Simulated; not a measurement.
**How fast states decay through NbCu3TeSeS2**

Wanted: the relaxed cell of NbCu3TeSeS2, its band edges and its decay constants. It is built by putting Te for part of the Se in the NbCu3Se2S2 structure of space group Cmm2, with the volume rescaled by atomic radii. The parent structure comes from the Materials Project.

Program: an electronic-structure code. Level of theory: r2SCAN DFT, plane waves, PAW files, in the first sound run; inputs show where later runs differ. Results are calculated unless marked as measured.

Report form: the programs' logs are mostly left out.

The structure was built from a prototype and need not be the compound's stable phase.

**1. Set-up**

The structure is monoclinic, space group Cm (No. 8). The conventional cell has a = 7.922 Å, b = 8.138 Å, c = 5.675 Å, α = 90.00°, β = 90.00°, γ = 90.00°. Nb has 2 S at 2.36 Å and 1 Te at 2.48 Å and 1 Se at 2.48 Å nearest. Nearest to Cu lie 2 S at 2.36 Å and 1 Te at 2.54 Å and 1 Se at 2.54 Å. Nearest to Cu lie 2 S at 2.38 Å and 1 Te at 2.51 Å and 1 Se at 2.51 Å. Nearest to Se lie 1 Nb at 2.48 Å and 3 Cu at 2.51 to 2.54 Å. Nearest to Te lie 1 Nb at 2.48 Å and 3 Cu at 2.51 to 2.54 Å. S has 1 Nb at 2.36 Å and 3 Cu at 2.36 to 2.38 Å nearest. It derives from NbCu3Se2S2. Te for part of the Se in the NbCu3Se2S2 structure of space group Cmm2. Farther neighbours and most contacts between anions are not listed.

**2. Cell and atoms at rest**

The substituted atoms don't fit the parent's cell, so cell and atoms relax together. A small smearing keeps the run stable in case the gap closes on the way.

File input.yaml:

```yaml
crystal:
  lattice:
    - [3.9609239064, -4.0689182609, 0.0]
    - [3.9609239064, 4.0689182609, 0.0]
    - [0.0, 0.0, 5.6745137668]
  atoms:
    - { symbol: Nb, position: [0.0, 0.0, 0.99759] }
    - { symbol: Cu, position: [0.5, 0.0, 0.014948] }
    - { symbol: Cu, position: [0.0, 0.5, 0.014948] }
    - { symbol: Cu, position: [0.0, 0.0, 0.492275] }
    - { symbol: Se, position: [0.742103, 0.742103, 0.748384] }
    - { symbol: Te, position: [0.257897, 0.257897, 0.748384] }
    - { symbol: S, position: [0.235065, 0.764935, 0.241735] }
    - { symbol: S, position: [0.764935, 0.235065, 0.241735] }
kpoints:
  mp_grid: { grid: [4, 4, 4] }
scf:
  occupations: { method: gaussian, width: 0.03 }
hamiltonian:
  xc: r2scan
output:
  forces: true
  stress: true
relax:
  f_tol: 0.02
  max_steps: 60
  cell: {}
```

Run with:

```bash
dft run input.yaml --threads 2 --pin off --max-ram 4096MiB --backend cpu --events-out ev --progress --plain --runs-dir out
```

The job ended after 73 s (2 threads of AMD EPYC 9R45, shared host; peak memory 1 GiB).

The steps of the relaxation:

| step | energy less that of the first step (eV) | largest force component (eV/Å) | pressure (GPa) | volume (Å³) |
| --- | --- | --- | --- | --- |
| 1 | 0.0000 | 2.4243 | 0.04 | 182.91 |
| 2 | -0.2082 | 1.3032 | -1.17 | 181.39 |
| 3 | -0.2953 | 0.3800 | -0.48 | 180.69 |
| 4 | -0.3093 | 0.1330 | 0.17 | 180.17 |
| 5 | -0.3109 | 0.0533 | -0.16 | 180.22 |
| 6 | -0.3115 | 0.0025 | 0.00 | 180.17 |
| 7* | -0.3109 | 0.0025 | 0.00 | 180.17 |

Relaxation steps marked * repeat the geometry before them on a plane-wave basis chosen anew for their cell, so energy and pressure can jump there.

The run keeps the 2 symmetry operations that it works with, so distortions that break them were not tested.

| cell as run | before | after | change |
| --- | --- | --- | --- |
| a (Å) | 5.678 | 5.657 | -0.4 % |
| b (Å) | 5.678 | 5.657 | -0.4 % |
| c (Å) | 5.675 | 5.637 | -0.7 % |
| α (°) | 90.00 | 88.82 | -1.3 % |
| β (°) | 90.00 | 88.82 | -1.3 % |
| γ (°) | 91.54 | 92.34 | +0.9 % |
| volume (Å³/atom) | 22.86 | 22.52 | -1.5 % |

The atoms that moved most (Å, as changes of fractional coordinates times the final cell):

| atom | dx | dy | dz | length |
| --- | --- | --- | --- | --- |
| Te6 | 0.153 | 0.000 | -0.115 | 0.192 |
| Se5 | 0.016 | 0.000 | 0.075 | 0.076 |
| S8 | -0.043 | -0.044 | -0.005 | 0.061 |
| S7 | -0.043 | 0.044 | -0.005 | 0.061 |
| Cu4 | -0.035 | 0.000 | 0.004 | 0.035 |
| Nb1 | -0.017 | 0.000 | 0.019 | 0.026 |
| Cu3 | -0.015 | 0.011 | 0.013 | 0.023 |
| Cu2 | -0.015 | -0.011 | 0.013 | 0.023 |

Final coordinates:

```cif
data_structure
_symmetry_space_group_name_H-M 'P 1'
_symmetry_Int_Tables_number 1
_cell_length_a 5.6570
_cell_length_b 5.6570
_cell_length_c 5.6374
_cell_angle_alpha 88.818
_cell_angle_beta 88.818
_cell_angle_gamma 92.339
_cell_volume 180.17
loop_
_atom_site_label
_atom_site_type_symbol
_atom_site_fract_x
_atom_site_fract_y
_atom_site_fract_z
_atom_site_occupancy
Nb1 Nb 0.99774 0.99774 0.00097 1
Cu2 Cu 0.49935 0.99666 0.01737 1
Cu3 Cu 0.99666 0.49935 0.01737 1
Cu4 Cu 0.99550 0.99550 0.49306 1
Se5 Se 0.74401 0.74401 0.76158 1
Te6 Te 0.27768 0.27768 0.72756 1
S7 S 0.22424 0.76482 0.24105 1
S8 S 0.76482 0.22424 0.24105 1
```

Numbers from this step:

| Quantity | Value |
| --- | --- |
| free energy | -38746.7480 eV |
| Fermi energy | 8.770 eV |
| pressure | -0.003258 GPa |

The largest force component on a free atom ends at 0.0025 eV/Å.

**3. The bulk crystal and its band edges**

The energy window and the wavevectors of the next steps follow from the band edges, so these are searched first, off the mesh as well.

File input.yaml:

```yaml
crystal:
  lattice:
    - [3.9171534009, -4.0808793627, 0.0584936729]
    - [3.9171534009, 4.0808793627, 0.0584936729]
    - [0.0837994265, 0.0, 5.6367452832]
  atoms:
    - { symbol: Nb, position: [-0.0022603563, -0.0022603563, 1.0009711676] }
    - { symbol: Cu, position: [0.4993541524, -0.0033377753, 0.0173670261] }
    - { symbol: Cu, position: [-0.0033377753, 0.4993541524, 0.0173670261] }
    - { symbol: Cu, position: [-0.0044989046, -0.0044989046, 0.4930634423] }
    - { symbol: Se, position: [0.7440074719, 0.7440074719, 0.7615796134] }
    - { symbol: Te, position: [0.2776828192, 0.2776828192, 0.7275550387] }
    - { symbol: S, position: [0.2242351075, 0.7648174852, 0.241047843] }
    - { symbol: S, position: [0.7648174852, 0.2242351075, 0.241047843] }
kpoints:
  mp_grid: { grid: [4, 4, 4] }
  band_path: { path: [VBM, CBM], npoints: 30 }
scf:
  occupations: { method: fixed }
hamiltonian:
  xc: r2scan
output:
  eigenvalues: true
  write_potential: true
  write_density: true
  volumetric_format: npy
  elf: true
```

Run time: 63 s. Hardware: 2 threads; peak memory 1.3 GiB.

Numbers from this step:

```yaml
fermi_energy: 8.063 eV
gap_on_the_k_mesh: 1.414 eV
gap_on_path: 1.414 eV, by band count; negative where bands overlap
direct_gap_on_path: 1.874 eV
edge_places_on_path: 0, 0.8023 1/A along the path
```

Electronic bands along the path, in eV, zero at the Fermi level (highest filled level under fixed occupations); v1 is the highest filled band, c1 the lowest empty one:

| point | v4 | v3 | v2 | v1 | c1 | c2 | c3 | c4 |
| --- | --- | --- | --- | --- | --- | --- | --- | --- |
| VBM | -1.72 | -0.23 | -0.02 | 0.00 | 2.02 | 2.10 | 2.69 | 2.80 |
| halfway | -1.55 | -0.73 | -0.66 | -0.43 | 1.90 | 2.02 | 2.15 | 2.72 |
| CBM | -1.39 | -1.29 | -0.72 | -0.46 | 1.41 | 2.08 | 2.20 | 2.28 |

ELF in the ac plane of the conventional cell at fractional y = 0.000, with atoms of Nb and Cu and Se and Te within 0.2 Å of it. It is the smooth field of the valence electrons, not physical close to the nuclei.

Ten even steps from '_' (0.00) to '@' (0.85), each cell a mean:
```
++%%++--********++--..__..==**##%%##++==####
##**==++**++==++****::__--##%%%%##%%##++++##
----++**==::..--**##==..==%%@@**--++%%##==::
::==****--____..++##++..==@@@@**::--##%%++--
::--****--____..++%%**..--%%@@%%**##%%##==::
::::--**++----++##%%++..::##@@@@@@@@%%==::::
**--::==##****##%%%%==____==%%@@@@%%++::::++
@@==::--**##%%%%##++..____..--++++==::..--%%
++--::::--==++==::..__________..........::==
::::::........______________________....::::
::::::..____________________________....::::
......________________________________......
++--..________________________________..--++
%%%%==....::::..______________..::::..--##%%
--%%**::--++====::..______..--==++==::==%%++
```
Columns run along a (7.8 Å), rows up along c (5.6 Å), edges of the conventional cell, whose origin can differ from the input's. Atoms in or near the plane, at fractional coordinates: Nb at (0.00, 0.00), Cu at (0.00, 0.49), Se at (0.74, 0.76), Te at (0.28, 0.73).

Electrostatic potential energy in the ac plane of the conventional cell at fractional y = 0.000, with atoms of Nb and Cu and Se and Te within 0.2 Å of it. With pseudopotentials it is smooth inside the atoms' cores, unlike the true potential.

Values in eV, 8 rows by 16 columns, each cell a mean:
```
-42 -25   1   1  -2   1   9  12  12  11   5  -3  -4   0 -14 -40
 -2   3  -3  -1  10   3  -4   9  12   9  -8  -2  -2 -10   3   0
  1   6  -3   1  12   7  -6   9  12  10  -3  -7  -6  -7   5   1
-40 -14   6   0  -3  -1   7  12  13  13  11   7   6   7  -8 -38
-37 -12   9  11  11  12  12  13  13  13  13  13  12  10  -4 -34
  3   8  11  12  13  13  13  13  13  13  13  13  12  11   9   4
-12   0   8  11  12  13  13  13  13  13  13  13  12   9   2 -10
-45 -30   2  10  11  12  13  13  13  13  12  11  10   5 -21 -45
```
Columns run along a (7.8 Å; values clipped at the 3rd and 97th percentile), rows up along c (5.6 Å), edges of the conventional cell, whose origin can differ from the input's. Atoms in or near the plane, at fractional coordinates: Nb at (0.00, 0.00), Cu at (0.00, 0.49), Se at (0.74, 0.76), Te at (0.28, 0.73).

Valence density in the ac plane of the conventional cell at fractional y = 0.000, with atoms of Nb and Cu and Se and Te within 0.2 Å of it. It is the smooth field of the valence electrons, not physical close to the nuclei.

Ten steps, logarithmic in the rise over the least value, from '_' (0 e/Å³) to '@' (49 e/Å³), each cell a mean:
```
++==::........________________........::==++
==--......::::....__________..::--::::..::--
........::==++==::________..::++##**--......
____....==**##**--..______..--##@@##--....__
........--**##++--..________::==**++::......
--::....::====--..__________..::::::....::--
%%++..............______________........==##
@@**::________________________________..++@@
##==..________________________________..--**
::..____________________________________..::
..__________________________________________
..__________________________________________
::..____________________________________..::
====::________________________________..--==
++==::..______________________________::==++
```
Columns run along a (7.8 Å), rows up along c (5.6 Å), edges of the conventional cell, whose origin can differ from the input's. Atoms in or near the plane, at fractional coordinates: Nb at (0.00, 0.00), Cu at (0.00, 0.49), Se at (0.74, 0.76), Te at (0.28, 0.73).

The searched edges give 1.41 eV, as on the mesh.

**4. Decaying states in the gap**

This step: r2SCAN DFT, plane waves, PAW files; complex bands by layer matching along the plane's normal.

The same crystal is laid in a cell whose first two vectors span the (001) plane (indices of the standard conventional cell, whose axes can be ordered otherwise than in the bulk input). At fixed energy and wavevector in the plane the solver finds all kz, real and complex. A few wavevectors are listed, (0, 0) and (-0.5, -0.5) in units of the plane's reciprocal vectors; the slowest state needn't be among them.

File input.yaml:

```yaml
crystal:
  lattice:
    - [5.656950473, 0.0, 0.0]
    - [-0.230877768, 5.652237089, 0.0]
    - [0.116311632, 0.121159623, 5.63486572]
  atoms:
    - { symbol: Nb, position: [0.9977396437, 0.9977396437, 0.0009711676] }
    - { symbol: Cu, position: [0.4993541524, 0.9966622247, 0.0173670261] }
    - { symbol: Cu, position: [0.9966622247, 0.4993541524, 0.0173670261] }
    - { symbol: Cu, position: [0.9955010954, 0.9955010954, 0.4930634423] }
    - { symbol: Se, position: [0.7440074719, 0.7440074719, 0.7615796134] }
    - { symbol: Te, position: [0.2776828192, 0.2776828192, 0.7275550387] }
    - { symbol: S, position: [0.2242351075, 0.7648174852, 0.241047843] }
    - { symbol: S, position: [0.7648174852, 0.2242351075, 0.241047843] }
kpoints:
  mp_grid: { grid: [4, 4, 4] }
scf:
  occupations: { method: fixed }
hamiltonian:
  xc: r2scan
output:
  eigenvalues: true
  transmission:
    leads: [[0, 0]]
    kpoints: [[0.0, 0.0], [-0.5, -0.5]]
    e_range: [-1.0, 2.41]
    de: 0.06
```

Wall time 59 s (2 threads); peak memory 1.6 GiB.

This step gave:

- level to which the leads are filled: 0.7069 eV from the Fermi level
- decay constant at the filling level, zone centre: 0.2714 Å⁻¹
- decay constant at the filling level, slowest listed point: 0.2501 Å⁻¹

K parallel (0, 0); values up to 1.5 1/Å, a degenerate pair printed once or twice; energies at which all values exceed this have no row. Table of Im kz of the slowest decaying states by energy, zero at the highest filled level on the SCF mesh:

| energy (eV) | decay 1 (Å⁻¹) | decay 2 (Å⁻¹) | decay 3 (Å⁻¹) | decay 4 (Å⁻¹) |
| --- | --- | --- | --- | --- |
| -1.00 | 0.282 | 0.342 | 0.424 | 0.465 |
| -0.88 | 0.285 | 0.303 | 0.429 | 0.444 |
| -0.76 | 0.166 | 0.316 | 0.416 | 0.431 |
| -0.58 | 0.0562 | 0.312 | 0.343 | 0.432 |
| -0.46 | 0.0322 | 0.204 | 0.304 | 0.432 |
| -0.34 | 0.129 | 0.181 | 0.358 | 0.404 |
| -0.22 | 0.170 | 0.281 | 0.393 | 0.428 |
| -0.04 | 0.209 | 0.337 | 0.423 | 0.429 |
| 0.02 | 0.218 | 0.348 | 0.421 | 0.438 |
| 0.08 | 0.227 | 0.357 | 0.419 | 0.447 |
| 0.20 | 0.241 | 0.369 | 0.414 | 0.460 |
| 0.32 | 0.252 | 0.377 | 0.408 | 0.447 |
| 0.50 | 0.264 | 0.382 | 0.397 | 0.425 |
| 0.62 | 0.269 | 0.381 | 0.388 | 0.416 |
| 0.74 | 0.273 | 0.376 | 0.381 | 0.407 |
| 0.86 | 0.276 | 0.365 | 0.375 | 0.399 |
| 1.04 | 0.277 | 0.343 | 0.362 | 0.384 |
| 1.16 | 0.276 | 0.326 | 0.351 | 0.373 |
| 1.28 | 0.273 | 0.280 | 0.304 | 0.336 |
| 1.40 | 0.0874 | 0.267 | 0.278 | 0.318 |
| 1.58 | 0.222 | 0.248 | 0.279 | 0.323 |
| 1.70 | 0.162 | 0.224 | 0.243 | 0.301 |
| 1.82 | 0.0534 | 0.173 | 0.187 | 0.264 |
| 1.94 | 0.0687 | 0.109 | 0.193 | 0.489 |
| 2.12 | 0.0602 | 0.219 | 0.456 | 0.579 |
| 2.24 | 0.0924 | 0.136 | 0.419 | 0.485 |
| 2.36 | 0.0849 | 0.181 | 0.330 | 0.522 |

K parallel (0, 0). The Re kz of states that move upwards by energy, zero at the highest filled level on the SCF mesh:

| energy (eV) | channel 1 (Å⁻¹) | channel 2 (Å⁻¹) | channel 3 (Å⁻¹) |
| --- | --- | --- | --- |
| -1.00 | -0.331 | - | - |
| -0.82 | -0.239 | - | - |
| -0.70 | -0.452 | -0.175 | - |
| -0.52 | -0.0988 | - | - |
| -0.34 | - | - | - |
| -0.22 | - | - | - |
| -0.04 | - | - | - |
| 0.02 | - | - | - |
| 0.14 | - | - | - |
| 0.26 | - | - | - |
| 0.44 | - | - | - |
| 0.62 | - | - | - |
| 0.74 | - | - | - |
| 0.92 | - | - | - |
| 1.10 | - | - | - |
| 1.22 | - | - | - |
| 1.40 | - | - | - |
| 1.58 | -0.255 | - | - |
| 1.70 | -0.152 | - | - |
| 1.88 | 0.140 | - | - |
| 2.06 | 0.193 | 0.307 | 0.376 |
| 2.18 | 0.136 | 0.326 | 0.462 |
| 2.36 | 0.287 | - | - |

K parallel (-0.5, -0.5); values up to 1.5 1/Å, a degenerate pair printed once or twice; energies at which all values exceed this have no row. The Im kz of the slowest decaying states by energy, zero at the highest filled level on the SCF mesh:

| energy (eV) | decay 1 (Å⁻¹) | decay 2 (Å⁻¹) | decay 3 (Å⁻¹) | decay 4 (Å⁻¹) |
| --- | --- | --- | --- | --- |
| -1.00 | 0.253 | 0.341 | 0.408 | 0.489 |
| -0.88 | 0.194 | 0.286 | 0.357 | 0.413 |
| -0.76 | 0.350 | 0.369 | 0.405 | 0.495 |
| -0.58 | 0.363 | 0.383 | 0.399 | 0.502 |
| -0.46 | 0.307 | 0.390 | 0.421 | 0.508 |
| -0.34 | 0.208 | 0.395 | 0.439 | 0.514 |
| -0.22 | 0.0324 | 0.399 | 0.454 | 0.518 |
| -0.04 | 0.209 | 0.402 | 0.472 | 0.524 |
| 0.02 | 0.0512 | 0.0969 | 0.258 | 0.402 |
| 0.08 | 0.101 | 0.139 | 0.300 | 0.402 |
| 0.20 | 0.154 | 0.182 | 0.363 | 0.401 |
| 0.32 | 0.188 | 0.209 | 0.399 | 0.407 |
| 0.50 | 0.225 | 0.237 | 0.393 | 0.453 |
| 0.62 | 0.242 | 0.251 | 0.386 | 0.474 |
| 0.74 | 0.257 | 0.261 | 0.379 | 0.490 |
| 0.86 | 0.268 | 0.270 | 0.369 | 0.502 |
| 1.04 | 0.279 | 0.281 | 0.348 | 0.511 |
| 1.16 | 0.283 | 0.287 | 0.330 | 0.505 |
| 1.28 | 0.285 | 0.292 | 0.307 | 0.497 |
| 1.40 | 0.277 | 0.285 | 0.294 | 0.489 |
| 1.58 | 0.208 | 0.283 | 0.295 | 0.474 |
| 1.70 | 0.126 | 0.279 | 0.293 | 0.462 |
| 1.82 | 0.0300 | 0.271 | 0.290 | 0.427 |
| 1.94 | 0.0984 | 0.254 | 0.284 | 0.372 |
| 2.12 | 0.108 | 0.271 | 0.286 | 0.413 |
| 2.24 | 0.0978 | 0.142 | 0.259 | 0.265 |
| 2.36 | 0.156 | 0.242 | 0.247 | 0.259 |

K parallel (-0.5, -0.5). Re kz of states that move upwards against energy, zero at the highest filled level on the SCF mesh:

| energy (eV) | channel 1 (Å⁻¹) | channel 2 (Å⁻¹) |
| --- | --- | --- |
| -1.00 | 0.126 | - |
| -0.88 | 0.199 | - |
| -0.82 | 0.228 | - |
| -0.70 | 0.145 | 0.281 |
| -0.64 | 0.192 | 0.306 |
| -0.52 | 0.260 | 0.357 |
| -0.46 | 0.289 | 0.384 |
| -0.34 | 0.343 | 0.446 |
| -0.28 | 0.370 | 0.488 |
| -0.16 | 0.303 | 0.429 |
| -0.10 | 0.399 | 0.463 |
| 0.02 | - | - |
| 0.08 | - | - |
| 0.20 | - | - |
| 0.26 | - | - |
| 0.38 | - | - |
| 0.44 | - | - |
| 0.56 | - | - |
| 0.62 | - | - |
| 0.74 | - | - |
| 0.80 | - | - |
| 0.92 | - | - |
| 0.98 | - | - |
| 1.10 | - | - |
| 1.16 | - | - |
| 1.28 | - | - |
| 1.34 | - | - |
| 1.46 | - | - |
| 1.52 | - | - |
| 1.64 | - | - |
| 1.70 | - | - |
| 1.82 | 0.353 | - |
| 1.88 | 0.411 | - |
| 2.00 | 0.527 | - |
| 2.06 | - | - |
| 2.18 | -0.213 | 0.106 |
| 2.24 | 0.144 | - |
| 2.36 | 0.208 | - |

At the listed wavevectors the last open channel is at -0.04 eV and the next at +1.46 eV on the grid. At +0.68 eV, the grid energy nearest the filling level (the middle of the gap on the SCF mesh), the slowest state at the listed wavevectors decays with κ = 0.250 Å⁻¹, its amplitude falling by e over 4.0 Å. Through 1 nm of this crystal that state's transmission falls by exp(−2 × 0.250 Å⁻¹ × 10 Å) = 0.0067.

**5. Decay over the two-dimensional zone**

The listed points could miss the slowest state, so one energy near mid-gap is solved on a mesh of 6×6.

Edit input.yaml of step 4 so:

```diff
@@ -22,6 +22,2 @@
   eigenvalues: true
-  transmission:
-    leads: [[0, 0]]
-    kpoints: [[0.0, 0.0], [-0.5, -0.5]]
-    e_range: [-1.0, 2.41]
-    de: 0.06
+  transmission: { leads: [[0, 0]], kmesh: [6, 6], e_range: [0.71, 0.72], de: 0.05 }
```

The job ended after 34 s (2 threads; peak memory 1.8 GiB).

This step gave:

```
least decay constant on the mesh : 0.2535 Å⁻¹
```

Slowest decay constant (1/Å; 0 where a channel is open) over k1 and k2. At 0.7100 eV from the Fermi level.

Ten even steps from '_' (0.254) to '@' (0.352):
```
--@@@@++@@%%
%%@@**++**@@
@@++++..++++
%%@@**++**@@
--%%@@++@@@@
__--%%@@%%--
```
Columns: k1 (b1) from -0.5 to 0.333; rows upwards: k2 (b2) from -0.5 to 0.333.

The least value on the mesh is 0.254 Å⁻¹ at +0.71 eV. At that energy the listed points give about 0.253 Å⁻¹ by interpolation, so the mesh holds no clearly slower state.

(Continued in part 2 of 2.)

[Logs are printed without paths, hosts, clocks, repeated set-up lines and the standing remarks that a program may print on its own settings, such as how far it seeks lower states.]

[Hosts, paths, dates, database ids (printed as entryN), source tags and the programs' standing remarks are cut or masked in the printed files.]
